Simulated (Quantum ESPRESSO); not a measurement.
**Magnetic state of Cr2O3 (Eskolaite) from several starts**

Does Cr2O3 (Eskolaite) prefer parallel or opposed moments, or none?

Method: PBE with U = 3.5 eV on Cr d (ortho-atomic projectors); plane waves with GBRV 1.5 PBE potentials, no spin-orbit coupling, in Quantum ESPRESSO 7.5.

### 1. Set-up

It takes space group R-3c (No. 167, trigonal). The conventional cell has a = 4.957 Å, b = 4.957 Å, c = 13.592 Å, α = 90.00°, β = 90.00°, γ = 120.00°. Nearest to Cr lie 6 O at 1.96 to 2.01 Å. Nearest to O lie 4 Cr at 1.96 to 2.01 Å. Farther neighbours and most contacts between anions are not listed.

The cell comes from the Crystallography Open Database.

### 2. Start 1: ferro ++++

The signs are those of the starting moments on the seeded atoms, the atoms that are given a moment.

pw.in

```
&CONTROL
  calculation = 'scf'
  prefix = 'pwscf'
  outdir = './tmp'
  pseudo_dir = './pseudo'
  disk_io = 'nowf'
/
&SYSTEM
  ibrav = 0
  celldm(1) = 8
  nat = 10
  ntyp = 2
  ecutwfc = 40
  ecutrho = 280
  nbnd = 66
  occupations = 'smearing'
  smearing = 'fd'
  degauss = 0.00367493
  nspin = 2
  starting_magnetization(1) = 0.2143
  starting_magnetization(2) = 0
/
&ELECTRONS
  conv_thr = 2d-08
  electron_maxstep = 150
  mixing_beta = 0.3
/
ATOMIC_SPECIES
Cr     51.9961 cr_pbe_v1.5.uspp.F.UPF
O      15.9990 o_pbe_v1.2.uspp.F.UPF
CELL_PARAMETERS alat
   0.5854607749856    0.3380159360411    1.0702385168308
  -0.5854607749856    0.3380159360411    1.0702385168308
   0.0000000000000   -0.6760318720822    1.0702385168308
ATOMIC_POSITIONS crystal
Cr      0.3474800000    0.3474800000    0.3474800000
Cr      0.1525200000    0.1525200000    0.1525200000
Cr      0.6525200000    0.6525200000    0.6525200000
Cr      0.8474800000    0.8474800000    0.8474800000
O       0.5558000000    0.9442000000    0.2500000000
O       0.2500000000    0.5558000000    0.9442000000
O       0.9442000000    0.2500000000    0.5558000000
O       0.4442000000    0.0558000000    0.7500000000
O       0.7500000000    0.4442000000    0.0558000000
O       0.0558000000    0.7500000000    0.4442000000
K_POINTS automatic
6 6 6 0 0 0
HUBBARD {ortho-atomic}
U Cr-3d 3.5000
```

On the command line:

```console
$ OMP_NUM_THREADS=1 mpirun -n 4 pw.x -nk 4 -in pw.in > pw.out
```

What it wrote:

```text
Program PWSCF v.7.5 starts

     Message from routine setup:
     using ibrav=0 with symmetry is DISCOURAGED, use correct ibrav instead

     K-points division:     npool     =       4
     Subspace diagonalization in iterative solution of the eigenvalue problem:

     G-vector sticks info
     --------------------
     sticks:   dense  smooth     PW     G-vecs:    dense   smooth      PW
     Sum        1855    1071    329                51357    22277    3781

     Using Slab Decomposition

     bravais-lattice index     =            0
     lattice parameter (alat)  =       8.0000  a.u.
     unit-cell volume          =     650.6340 (a.u.)^3
     number of atoms/cell      =           10
     number of atomic types    =            2
     number of electrons       =        92.00
     number of Kohn-Sham states=           66
     kinetic-energy cutoff     =      40.0000  Ry
     charge density cutoff     =     280.0000  Ry
     scf convergence threshold =      2.0E-08
     mixing beta               =       0.3000
     number of iterations used =            8  plain     mixing
     Exchange-correlation= SLA  PW   PBE  PBE
                           (   1   4   3   4   0   0   0)
     Hubbard projectors: ortho-atomic
     Hubbard parameters of DFT+U (Dudarev formulation) in eV:
     U(Cr-3d) =  3.5000

     Internal variables: lda_plus_u =T, lda_plus_u_kind = 0

     Internal variables: orbital_resolved =F, hub_pot_fix =F, apply_U = F

     celldm(1)=   8.000000  celldm(2)=   0.000000  celldm(3)=   0.000000
     celldm(4)=   0.000000  celldm(5)=   0.000000  celldm(6)=   0.000000

     crystal axes: (cart. coord. in units of alat)
               a(1) = (   0.585461   0.338016   1.070239 )
               a(2) = (  -0.585461   0.338016   1.070239 )
               a(3) = (   0.000000  -0.676032   1.070239 )

     reciprocal axes: (cart. coord. in units 2 pi/alat)
               b(1) = (  0.854028  0.493073  0.311457 )
               b(2) = ( -0.854028  0.493073  0.311457 )
               b(3) = (  0.000000 -0.986147  0.311457 )

     PseudoPot. # 1 for Cr read from file:
     cr_pbe_v1.5.uspp.F.UPF
     Pseudo is Ultrasoft + core correction, Zval = 14.0
     Generated by new atomic code, or converted to UPF format
     Using radial grid of  857 points,  6 beta functions with:
                l(1) =   0
                l(2) =   0
                l(3) =   1
                l(4) =   1
                l(5) =   2
                l(6) =   2
     Q(r) pseudized with  8 coefficients,  rinner =    0.950   0.950   0.950
                                                       0.950   0.950

     PseudoPot. # 2 for O  read from file:
     o_pbe_v1.2.uspp.F.UPF
     Pseudo is Ultrasoft + core correction, Zval =  6.0
     Generated by new atomic code, or converted to UPF format
     Using radial grid of  737 points,  5 beta functions with:
                l(1) =   0
                l(2) =   0
                l(3) =   1
                l(4) =   1
                l(5) =   2
     Q(r) pseudized with  8 coefficients,  rinner =    0.900   0.900   0.900
                                                       0.900   0.900

     atomic species   valence    mass     pseudopotential
     Cr               14.00    51.99610     Cr( 1.00)
     O                 6.00    15.99900     O ( 1.00)

     Starting magnetic structure
     atomic species   magnetization
     Cr              0.214
     O               0.000

     12 Sym. Ops., with inversion, found ( 6 have fractional translation)

   Cartesian axes

     site n.     atom                  positions (alat units)
         1        Cr     tau(   1) = (  -0.0000000  -0.0000000   1.1156594  )
         2        Cr     tau(   2) = (   0.0000000  -0.0000000   0.4896983  )
         3        Cr     tau(   3) = (   0.0000000  -0.0000000   2.0950561  )
         4        Cr     tau(   4) = (  -0.0000000   0.0000000   2.7210172  )
         5        O      tau(   5) = (  -0.2273930   0.3380159   1.8729174  )
         6        O      tau(   6) = (  -0.1790339  -0.3659361   1.8729174  )
         7        O      tau(   7) = (   0.4064269   0.0279201   1.8729174  )
         8        O      tau(   8) = (   0.2273930  -0.3380159   1.3377981  )
         9        O      tau(   9) = (   0.1790339   0.3659361   1.3377981  )
        10        O      tau(  10) = (  -0.4064269  -0.0279201   1.3377981  )

     number of k points=    32  Fermi-Dirac smearing, width (Ry)=  0.0037
                       cart. coord. in units 2pi/alat
        k(    1) = (   0.0000000   0.0000000   0.0000000), wk =   0.0046296
        k(    2) = (   0.0000000  -0.1643578   0.0519095), wk =   0.0277778
        k(    3) = (   0.0000000  -0.3287156   0.1038190), wk =   0.0277778
        k(    4) = (  -0.0000000   0.4930734  -0.1557285), wk =   0.0138889
        k(    5) = (  -0.1423380  -0.0821789   0.1038190), wk =   0.0277778
        [... 27 further k-points ...]

     Dense  grid:    51357 G-vectors     FFT dimensions: (  54,  54,  54)

     Smooth grid:    22277 G-vectors     FFT dimensions: (  48,  48,  48)

     Check: negative core charge=   -0.000008
     Generating pointlists ...
     new r_m :   0.1914 (alat units)  1.5312 (a.u.) for type    1
     new r_m :   0.1914 (alat units)  1.5312 (a.u.) for type    2

     Initial potential from superposition of free atoms

     starting charge      87.9999, renormalised to      92.0000

     negative rho (up, down):  1.445E-03 9.086E-04

     STARTING HUBBARD OCCUPATIONS:

     =================== HUBBARD OCCUPATIONS ===================
     ------------------------ ATOM    1 ------------------------
     Tr[ns(  1)] (up, down, total) =   3.40000  0.00000  3.40000
     Atomic magnetic moment for atom   1 =   3.40000
     [... lines left out ...]
     ------------------------ ATOM    2 ------------------------
     Tr[ns(  2)] (up, down, total) =   3.40000  0.00000  3.40000
     Atomic magnetic moment for atom   2 =   3.40000
     [... lines left out ...]
     ------------------------ ATOM    3 ------------------------
     Tr[ns(  3)] (up, down, total) =   3.40000  0.00000  3.40000
     Atomic magnetic moment for atom   3 =   3.40000
     [... lines left out ...]
     ------------------------ ATOM    4 ------------------------
     Tr[ns(  4)] (up, down, total) =   3.40000  0.00000  3.40000
     Atomic magnetic moment for atom   4 =   3.40000
     [... lines left out ...]
     Number of occupied Hubbard levels =   13.6000

     Atomic wfc used for Hubbard projectors are orthogonalized

     Starting wfcs are   64 randomized atomic wfcs +    2 random wfcs

     Self-consistent Calculation

     iteration #  1     ecut=    40.00 Ry     beta= 0.30
     Davidson diagonalization with overlap
     ethr =  1.00E-02,  avg # of iterations =  5.4

     =================== HUBBARD OCCUPATIONS ===================
     ------------------------ ATOM    1 ------------------------
     Tr[ns(  1)] (up, down, total) =   3.28988  0.29349  3.58337
     Atomic magnetic moment for atom   1 =   2.99639
     [... lines left out ...]
     ------------------------ ATOM    2 ------------------------
     Tr[ns(  2)] (up, down, total) =   3.28988  0.29349  3.58337
     Atomic magnetic moment for atom   2 =   2.99639
     [... lines left out ...]
     ------------------------ ATOM    3 ------------------------
     Tr[ns(  3)] (up, down, total) =   3.28988  0.29349  3.58337
     Atomic magnetic moment for atom   3 =   2.99639
     [... lines left out ...]
     ------------------------ ATOM    4 ------------------------
     Tr[ns(  4)] (up, down, total) =   3.28988  0.29349  3.58337
     Atomic magnetic moment for atom   4 =   2.99639
     [... lines left out ...]
     Number of occupied Hubbard levels =   14.3335

     negative rho (up, down):  0.000E+00 6.014E-03

     total energy              =    -895.04881760 Ry
     estimated scf accuracy    <       3.71051082 Ry

     total magnetization       =    12.00 Bohr mag/cell
     absolute magnetization    =    12.35 Bohr mag/cell

     iteration #  2     ecut=    40.00 Ry     beta= 0.30
     Davidson diagonalization with overlap
     ethr =  4.03E-03,  avg # of iterations =  1.6

     negative rho (up, down):  0.000E+00 9.175E-03

     total energy              =    -895.72384811 Ry
     estimated scf accuracy    <       0.22589969 Ry

     total magnetization       =    12.00 Bohr mag/cell
     absolute magnetization    =    12.54 Bohr mag/cell

     iteration #  3     ecut=    40.00 Ry     beta= 0.30
     Davidson diagonalization with overlap
     ethr =  2.46E-04,  avg # of iterations =  3.1

     negative rho (up, down):  0.000E+00 1.324E-02

     total energy              =    -895.77916111 Ry
     estimated scf accuracy    <       0.07728021 Ry

     total magnetization       =    12.00 Bohr mag/cell
     absolute magnetization    =    12.61 Bohr mag/cell

     [... further iterations left out ...]

     iteration #  9     ecut=    40.00 Ry     beta= 0.30
     Davidson diagonalization with overlap
     ethr =  6.16E-09,  avg # of iterations =  2.0

     negative rho (up, down):  0.000E+00 1.682E-02

     total energy              =    -895.79977689 Ry
     estimated scf accuracy    <       0.00000436 Ry

     total magnetization       =    12.00 Bohr mag/cell
     absolute magnetization    =    12.62 Bohr mag/cell

     iteration # 10     ecut=    40.00 Ry     beta= 0.30
     Davidson diagonalization with overlap
     ethr =  4.74E-09,  avg # of iterations =  2.0

     negative rho (up, down):  0.000E+00 1.682E-02

     total energy              =    -895.79977497 Ry
     estimated scf accuracy    <       0.00001179 Ry

     total magnetization       =    12.00 Bohr mag/cell
     absolute magnetization    =    12.62 Bohr mag/cell

     iteration # 11     ecut=    40.00 Ry     beta= 0.30
     Davidson diagonalization with overlap
     ethr =  4.74E-09,  avg # of iterations =  2.0

     negative rho (up, down):  0.000E+00 1.682E-02

     total energy              =    -895.79977777 Ry
     estimated scf accuracy    <       0.00000003 Ry

     total magnetization       =    12.00 Bohr mag/cell
     absolute magnetization    =    12.62 Bohr mag/cell

     iteration # 12     ecut=    40.00 Ry     beta= 0.30
     Davidson diagonalization with overlap
     ethr =  3.19E-11,  avg # of iterations =  2.5

     negative rho (up, down):  0.000E+00 1.682E-02

     Magnetic moment per site  (integrated on atomic sphere of radius R)
     atom   1 (R=0.191)  charge= 10.8487  magn=  2.4974
     atom   2 (R=0.191)  charge= 10.8487  magn=  2.4974
     atom   3 (R=0.191)  charge= 10.8487  magn=  2.4974
     atom   4 (R=0.191)  charge= 10.8487  magn=  2.4974
     atom   5 (R=0.191)  charge=  5.4946  magn= -0.0388
     atom   6 (R=0.191)  charge=  5.4946  magn= -0.0388
     atom   7 (R=0.191)  charge=  5.4946  magn= -0.0388
     atom   8 (R=0.191)  charge=  5.4946  magn= -0.0388
     atom   9 (R=0.191)  charge=  5.4946  magn= -0.0388
     atom  10 (R=0.191)  charge=  5.4946  magn= -0.0388

     End of self-consistent calculation

     =================== HUBBARD OCCUPATIONS ===================
     ------------------------ ATOM    1 ------------------------
     Tr[ns(  1)] (up, down, total) =   3.59433  0.54367  4.13801
     Atomic magnetic moment for atom   1 =   3.05066
     [... lines left out ...]
     ------------------------ ATOM    2 ------------------------
     Tr[ns(  2)] (up, down, total) =   3.59433  0.54367  4.13801
     Atomic magnetic moment for atom   2 =   3.05066
     [... lines left out ...]
     ------------------------ ATOM    3 ------------------------
     Tr[ns(  3)] (up, down, total) =   3.59433  0.54367  4.13801
     Atomic magnetic moment for atom   3 =   3.05066
     [... lines left out ...]
     ------------------------ ATOM    4 ------------------------
     Tr[ns(  4)] (up, down, total) =   3.59433  0.54367  4.13801
     Atomic magnetic moment for atom   4 =   3.05066
     [... lines left out ...]
     Number of occupied Hubbard levels =   16.5520

     [... lines left out ...]
     the Fermi energy is    12.8876 ev

!    total energy              =    -895.79977862 Ry
     estimated scf accuracy    <       0.00000002 Ry
     smearing contrib. (-TS)   =      -0.00000000 Ry
     internal energy E=F+TS    =    -895.79977862 Ry

     The total energy is F=E-TS. E is the sum of the following terms:
     one-electron contribution =    -365.84630701 Ry
     hartree contribution      =     232.83852521 Ry
     xc contribution           =    -134.50998417 Ry
     ewald contribution        =    -628.76144723 Ry
     Hubbard energy            =       0.47943459 Ry

     total magnetization       =    12.00 Bohr mag/cell
     absolute magnetization    =    12.62 Bohr mag/cell

     convergence has been achieved in  12 iterations

=------------------------------------------------------------------------------=
   JOB DONE.
=------------------------------------------------------------------------------=
```

The job ended after 79 s (4 MPI ranks of Intel Xeon Platinum 8488C (Sapphire Rapids), shared host; peak memory 0.75 GiB).

Spin moment in the atom's sphere by atom:

```
atom  spin moment in the atom's sphere (μB)
 Cr1                                   2.50
 Cr2                                   2.50
 Cr3                                   2.50
 Cr4                                   2.50
  O5                                  -0.04
  O6                                  -0.04
  O7                                  -0.04
  O8                                  -0.04
  O9                                  -0.04
 O10                                  -0.04
```

This step gave:

```yaml
smearing_term_ts: 9.04e-13 eV
magnetization: 12 μB
absolute_magnetization: 12.62 μB
final_state: ferromagnetic
```

Spin density in the ac plane of the conventional cell at fractional y = 0.000, with atoms of Cr and O within 0.2 Å of it.

Ten even steps from '_' (-0.1 e/Å³) to '@' (3.5 e/Å³), each cell a mean:
```
____________________________
____________________________
==::______________________::
@@==..__________________::%%
==______________________..--
____________________________
..__________________________
##..____________________::**
@@++..__________________..**
::..______________________..
____________________________
____________________________
____________________________
____________________________
==______________________..--
@@==..__________________::%%
++::______________________::
____________________________
..__________________________
%%==..____________________--
@@--____________________::%%
::________________________..
____________________________
____________________________
```
Columns run along a (5.0 Å), rows up along c (13.6 Å), edges of the conventional cell, whose origin can differ from the input's. Atoms in or near the plane, at fractional coordinates: Cr at (0.00, 0.85), Cr at (0.00, 0.65), Cr at (0.00, 0.15), Cr at (0.00, 0.35), O at (0.31, 0.75), O at (0.33, 0.42), O at (0.36, 0.08), O at (0.69, 0.25), O at (0.67, 0.58), O at (0.64, 0.92).

Valence density in the ac plane of the conventional cell at fractional y = 0.000, with atoms of Cr and O within 0.2 Å of it. It is the smooth field of the valence electrons, not physical close to the nuclei.

Ten even steps from '0' (0 e/Å³) to '9' (13 e/Å³), each cell a mean:
```
00000000000000
00000000342000
41000000231003
86000000000029
41000000000003
00034300000000
00023200000000
63000000000016
76000000000028
10000000342001
00000000231000
00000000000000
00000000000000
00013410000000
41012310000003
76000000000029
42000000000003
00000000144100
00000000133100
73000000000015
85000000000029
10013410000001
00012310000000
00000000000000
```
Columns run along a (5.0 Å), rows up along c (13.6 Å), edges of the conventional cell, whose origin can differ from the input's. Atoms in or near the plane, at fractional coordinates: Cr at (0.00, 0.85), Cr at (0.00, 0.65), Cr at (0.00, 0.15), Cr at (0.00, 0.35), O at (0.31, 0.75), O at (0.33, 0.42), O at (0.36, 0.08), O at (0.69, 0.25), O at (0.67, 0.58), O at (0.64, 0.92).

[end of part 1 of 3]

[Logs and program files are shortened in this print: banners, set-up blocks, solver, clock and traceback lines can be left out without a mark of their own.]

[Logs are printed without paths, hosts, clocks, repeated set-up lines and the standing remarks that a program may print on its own settings, such as how far it seeks lower states.]

[Hosts, paths, dates, database ids (printed as entryN), source tags and the programs' standing remarks are cut or masked in the printed files.]

[Where a cell is said to come from a database of computed structures, the database is the Materials Project.]
